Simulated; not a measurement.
Records of electronic-structure calculations.

## The 1T-PtTe2 bilayer (AA) between two gates

The cell holds 6 atoms: 4 Te and 2 Pt. Its edges and angles: a = 4.009 Å, b = 4.009 Å, c = 46.175 Å, α = 90.0°, β = 90.0°, γ = 120.0°. Regions: layer 1: 1T-PtTe2, 3 atoms (2 Te and 1 Pt); layer 2: 1T-PtTe2, 3 atoms (2 Te and 1 Pt). Vacuum lies along c.

```xyz
6
Lattice="4.0092 0.0000 0.0000 -2.0046 3.4720 0.0000 0.0000 0.0000 46.1755" Properties=species:S:1:pos:R:3
Te    2.0046    1.1573   19.1000
Pt    0.0000    0.0000   20.5123
Te    0.0000    2.3147   21.8706
Te    2.0046    1.1573   24.3048
Pt    0.0000    0.0000   25.6631
Te    0.0000    2.3147   27.0755
```

- method: plane-wave DFT, PBE-D3(BJ), built-in PAW (and 1 further level or step)
- program: unnamed code
- settings of one run: cutoff 420 eV, 24×24×1 k-mesh, Fermi-Dirac occupations, smearing width 0.02585 eV, 2 layers, stack 1T-PtTe2 bilayer (AA), gates two, opposite, displacement field 0, PAW set soft 2, distance from the layer to a gate 5 Å
- cost: 9 runs, 18 min in all on 4 threads of Arm Neoverse V1, shared host (the runs of this entry)
- notes: The program’s warnings: xc potential rough in thin density. The main runs have no spin polarisation; a magnetic state could lie lower and would change these results. Spin-orbit coupling is left out, which matters for the bands of elements this heavy.
- gap with uncharged gates: none
- electrostatic distance between the gates: 7.47 Å
- geometric distance between the gates: 18.0 Å
- gap at 3.62 V/nm: none

The stack has no gap, with or without a field of 3.6 V/nm. The layers screen the field: the voltage is that of a vacuum gap 10.5 Å narrower than the real distance.

[Logs are printed without paths, hosts, clocks, repeated set-up lines and the standing remarks that a program may print on its own settings, such as how far it seeks lower states.]

[Hosts, paths, dates, database ids (printed as entryN), source tags and the programs' standing remarks are cut or masked in the printed files.]

[Maps of the electrostatic potential energy from the program leave out the sawtooth potential of an applied field or a dipole correction, so their vacuum need not be flat; planar profiles and work functions include it.]
